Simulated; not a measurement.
Computed results, one entry a study.

```json
{"subject": "Si3Ge5 (Ge on 62 % of the Si sites, one arrangement): unfolded bands", "lattice_ang": [[0.0, 5.5729, 5.5729], [5.5729, 0.0, 5.5729], [5.5729, 5.5729, 0.0]], "atoms": [["Ge", 0.0042, 0.9987, 0.9986], ["Si", 0.9987, 0.004, 0.4986], ["Ge", 0.0029, 0.4971, 0.0028], ["Ge", 0.0029, 0.4971, 0.4972], ["Ge", 0.4971, 0.0029, 0.9972], ["Ge", 0.4971, 0.0029, 0.5028], ["Si", 0.4961, 0.5012, 0.0013], ["Ge", 0.5014, 0.4958, 0.5014], ["Si", 0.1237, 0.1238, 0.1287], ["Si", 0.1237, 0.1238, 0.6238], ["Si", 0.1288, 0.6237, 0.1237], ["Ge", 0.1236, 0.629, 0.6237], ["Ge", 0.6236, 0.1291, 0.1236], ["Si", 0.6288, 0.1237, 0.6238], ["Ge", 0.6236, 0.6236, 0.1236], ["Ge", 0.6236, 0.6236, 0.6291]], "method": "DFT, LDA, plane-wave PAW, scalar-relativistic; PAW set soft_1", "program": "unnamed code", "settings_of_one_run": "cutoff 420 eV, 4×4×4 k-mesh, Fermi-Dirac occupations, smearing width 0.02 eV, photon energies (21.2, 100, 250, 1486.7, 5414.7) eV, gaussian fwhm 0.1 eV, lorentzian fwhm at zero 0.05 eV, lorentzian slope 0.05 eV per eV, sample temperature 77 K, light unpolarised, analyser angle 54.7 deg from the beam (unpolarised) or the polarisation (linear), emission gaussian fwhm 0.3 eV, DOS method Gaussian, spectral half width 0.05 eV, supercell matrix ([2, 0, 0], [0, 2, 0], [0, 0, 2]), paw, PAW set soft 1", "cost": "2 runs, 70 s in all on 4 threads of Intel Xeon Platinum 8488C (Sapphire Rapids), shared host (the runs of this entry)", "notes": "The structure was built from a prototype and need not be the compound’s stable phase. At 1486.7 eV the valence spectrum has its highest listed peaks within 13 eV at 2.0 eV (Ge 4p), 2.7 eV (Ge 4p), 3.6 eV (Ge 4p), 7.3 eV (Ge 4s) and 10.3 eV (Ge 4s), and the deeper Ge 3d line at 24.6 eV is higher still (without the spin–orbit splitting that a measurement shows). Semilocal Kohn–Sham gaps are too small.", "results": {"least_gap_of_the_main_run_on_its_meshes_and_path": "0.24 eV", "valence_top_among_the_solved_points": "0.00 eV, weight 0.93 at (0.00, 0.00, 0.00) of the small cell's zone", "conduction_bottom_among_the_solved_points": "0.24 eV, weight 0.49 at (0.00, 0.50, 0.00) of the small cell's zone", "weight_of_the_stored_levels_near_the_edges_6_ev_each_way_at_most_held_by_levels_of_under_half_a_state": "24 %, in 7.7 levels a point", "strongest_listed_peak_within_13_ev_of_the_zero_at_1486p7_ev": "2.7 eV binding, mostly Ge 4p", "strongest_listed_peak_within_13_ev_of_the_zero_at_21p2_ev": "2.8 eV binding, mostly Ge 4p"}}
```

[Logs are printed without paths, hosts, clocks, repeated set-up lines and the standing remarks that a program may print on its own settings, such as how far it seeks lower states.]

[Hosts, paths, dates, database ids (printed as entryN), source tags and the programs' standing remarks are cut or masked in the printed files.]

[Maps of the electrostatic potential energy from the program leave out the sawtooth potential of an applied field or a dipole correction, so their vacuum need not be flat; work functions include it.]
